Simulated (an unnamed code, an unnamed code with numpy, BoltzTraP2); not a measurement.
# Strain and the band edges of Ba2TeS (invented, alpha-NaFeO2 type), part 2 of 2

Aim: how do the band edges of Ba2TeS (invented, alpha-NaFeO2 type) move and split under small strains? The cell was relaxed beforehand at this level; its volume lies 8.2 % under that of the starting entry.

unnamed code; DFT LDA, scalar-relativistic, plane waves, PAW.

So far. Step 5 (Strained cell: uniform, -0.5 %): The pressure is 0.66 GPa.

### Step 8. Strained cell: along z, +0.5 % (continued)

From the run's Fermi level; bands 1 to 21 are filled. Levels at the listed points:

| k1 | k2 | k3 | band 19 (eV) | band 20 (eV) | band 21 (eV) | band 22 (eV) | band 23 (eV) | band 24 (eV) |
| --- | --- | --- | --- | --- | --- | --- | --- | --- |
| 0 | 0.5 | 0.5 | -1.741 | -1.203 | -0.9812 | 0.6599 | 3.707 | 4.192 |
| 0.5 | 0 | 0.5 | -1.741 | -1.203 | -0.9812 | 0.6599 | 3.707 | 4.192 |
| 0.5 | 0.5 | 0 | -1.741 | -1.203 | -0.9812 | 0.6599 | 3.707 | 4.192 |
| 0 | 0 | 0 | -1.001 | -0.6599 | -0.6599 | 2.139 | 2.349 | 2.349 |

### Step 9. Strained cell: along z, -0.5 %

The opposite sign, so that central differences cancel the even orders.

The cell differs from the one that the last finished run ended in (a 8.112 → 8.040 Å, b 8.112 → 8.040 Å, c 8.112 → 8.040 Å, α 33.1 → 33.4°, β 33.1 → 33.4°, γ 33.1 → 33.4°).

Contents of input.yaml:

```yaml
crystal:
  lattice:
    - [2.3128516289, 1.3353255105, 7.5838562614]
    - [-2.3128516289, 1.3353255105, 7.5838562614]
    - [0.0, -2.670651021, 7.5838562614]
  atoms:
    - { symbol: S, position: [1.0, 0.0, 0.0] }
    - { symbol: Te, position: [0.5, 0.5, 0.5] }
    - { symbol: Ba, position: [0.2578335568, 0.2578335568, 0.2578335568] }
    - { symbol: Ba, position: [0.7421664432, 0.7421664432, 0.7421664432] }
kpoints:
  mp_grid: { grid: [6, 6, 6] }
hamiltonian:
  xc: lda
scf:
  occupations: { method: gaussian, width: 0.01 }
  n_extra_bands: 8
output:
  forces: true
  stress: true
  eigenvalues: true
  eigenstates:
    kpoints: [[0.0, 0.5, 0.5], [0.5, 0.0, 0.5], [0.5, 0.5, 0.0], [0.0, 0.0, 0.0]]
  write_potential: true
  volumetric_format: npy
relax:
  adjacent_minimum: "off"
  f_tol: 0.002
  max_steps: 30
```

On the command line:

```sh
$ dft run input.yaml --threads 2 --pin off --max-ram 5120MiB --backend cpu --events-out ev --progress --plain --runs-dir out
```

Numbers of over 12 decimals in the logs are rounded to 6 here.

What it wrote:

```text
[...]
Crystal: 4 atoms, lattice volume = 140.532 Å³
Basis set: ecut = 420 eV, 2755 PW (Γ), FFT grids on a1−a2, a2, −a2+a3
Bands: 29, of which v1, the nominal top of the filled ones, is band 21 counted from 1 (20 counted from 0)
Symmetry: 12 space group operations
[...]
k-points: 32 of 216
[...]
--- Relaxed structure (4 steps of the walk, 3 accepted, 0 SCFs on fresh bases) ---
  F+E_penalty+E_count = -19263.75585316 eV   max|allowed force component| = 8.576e-6 eV/Å
  atoms:
    - { symbol: S, position: [1.0, -5.551115123125783e-17, 0.0] }
    - { symbol: Te, position: [0.500000, 0.500000, 0.500000] }
    - { symbol: Ba, position: [0.257882, 0.257882, 0.257882] }
    - { symbol: Ba, position: [0.742118, 0.742118, 0.742118] }
[key lines of the parts left out:]
SCF converged after 2 iterations
Free energy (F): -19263.755853 eV
Fermi energy:    7.533137 eV
P = ⅓ Tr σ = 0.2171 GPa (2.171 kbar)
```

Wall time 18 s (2 threads of Arm Neoverse V1, shared host); peak memory 0.45 GiB.

From the run's Fermi level; bands 1 to 21 are filled. Levels at the listed points:

| k1 | k2 | k3 | band 19 (eV) | band 20 (eV) | band 21 (eV) | band 22 (eV) | band 23 (eV) | band 24 (eV) |
| --- | --- | --- | --- | --- | --- | --- | --- | --- |
| 0 | 0.5 | 0.5 | -1.714 | -1.173 | -0.9764 | 0.6588 | 3.743 | 4.247 |
| 0.5 | 0 | 0.5 | -1.714 | -1.173 | -0.9764 | 0.6588 | 3.743 | 4.247 |
| 0.5 | 0.5 | 0 | -1.714 | -1.173 | -0.9764 | 0.6588 | 3.743 | 4.247 |
| 0 | 0 | 0 | -0.9644 | -0.6588 | -0.6588 | 2.235 | 2.336 | 2.336 |

### Step 10. Deformation potentials

Levels of different cells share no zero. Differences between bands need none; single edges are taken against a deep semicore band.

This step: DFT LDA, scalar-relativistic, plane waves, PAW (unnamed code with numpy post-processing).

This step gave:

| Item | Value |
| --- | --- |
| modulus for uniform scaling (Voigt) | 42 GPa |
| conduction volume potential | 1.762 eV, from the deepest semicore band |
| valence volume potential | -0.581 eV, from the deepest semicore band |
| longitudinal constants | 70.2, 70.2, 61.1 GPa, along x, y and z of the run's Cartesian frame, ions relaxed |
| effective acoustic potentials | 1.68, 1.71 eV, electrons and holes, as the scattering model takes them: the volume part, with a shear part where a uniaxial potential or b and d were obtained; below cubic symmetry the r.m.s. over the strain directions that were run, each counted once |
| bulk modulus | 42 GPa |
| volume deformation potential of the gap | 2.343 eV, dE_gap/dlnV |
| pressure coefficient of the gap | -55.5 meV/GPa |

Central differences at +-0.005; hydro per unit volume strain; mean over a degenerate set; potential at the nuclei: smooth potential under a Gaussian of 0.2 Å, mean over atoms; neither reference gives absolute potentials. Deformation, by row:

| strain | band | point | kx (Å⁻¹) | ky (Å⁻¹) | kz (Å⁻¹) | dE/d(strain), from the electrostatic potential at the nuclei (eV) | the same from the deepest semicore band (eV) | lowest branch less the mean (eV) | highest branch less the mean (eV) |
| --- | --- | --- | --- | --- | --- | --- | --- | --- | --- |
| hydro | conduction | F | 0.679 | 0.392 | -0.275 | - | 1.762 | - | - |
| hydro | valence | Γ | 0 | 0 | 0 | - | -0.581 | 0 | 0 |
| xx | conduction | F | 0.679 | 0.392 | -0.275 | - | 2.248 | - | - |
| xx | conduction | F | 0 | -0.784 | -0.275 | - | 1.874 | - | - |
| xx | valence | Γ | 0 | 0 | 0 | - | -1.289 | -1.88 | 1.88 |
| zz | conduction | F | 0.679 | 0.392 | -0.275 | - | 1.039 | - | - |
| zz | valence | Γ | 0 | 0 | 0 | - | 0.825 | 0 | 0 |

One per cent more volume, by uniform scaling, moves the gap of 1.32 eV by +23 meV.

### Step 11. Results

```yaml
modulus_for_uniform_scaling_voigt: 42 GPa
conduction_volume_potential: 1.762 eV, from the deepest semicore band
valence_volume_potential: -0.581 eV, from the deepest semicore band
longitudinal_constants: 70.2, 70.2, 61.1 GPa, along x, y and z of the run's Cartesian frame, ions relaxed
effective_acoustic_potentials: 1.68, 1.71 eV, electrons and holes, as the scattering model takes them: the volume part, with a shear part where a uniaxial potential or b and d were obtained; below cubic symmetry the r.m.s. over the strain directions that were run, each counted once
bulk_modulus: 42 GPa
volume_deformation_potential_of_the_gap: 2.343 eV, dE_gap/dlnV
pressure_coefficient_of_the_gap: -55.5 meV/GPa
```

What this shows: The gap changes by 2.34 eV per unit of uniform volume strain, and by -56 meV per GPa of hydrostatic pressure. Uniform shrinking of the cell narrows the gap. Differences between bands need no reference. Shifts of a single edge depend on the reference, and the one used here is not absolute. Spin–orbit coupling is left out, which can shift and split bands of the heavier elements. The structure was built on a prototype and is not known to exist; its stability against other structures was not tested.

[Launcher and loader lines and one remark on files are left out of these logs.]

[Logs are printed without paths, hosts, clocks, repeated set-up lines and the standing remarks that a program may print on its own settings, such as how far it seeks lower states.]

[Hosts, paths, dates, database ids (printed as entryN), source tags and the programs' standing remarks are cut or masked in the printed files.]
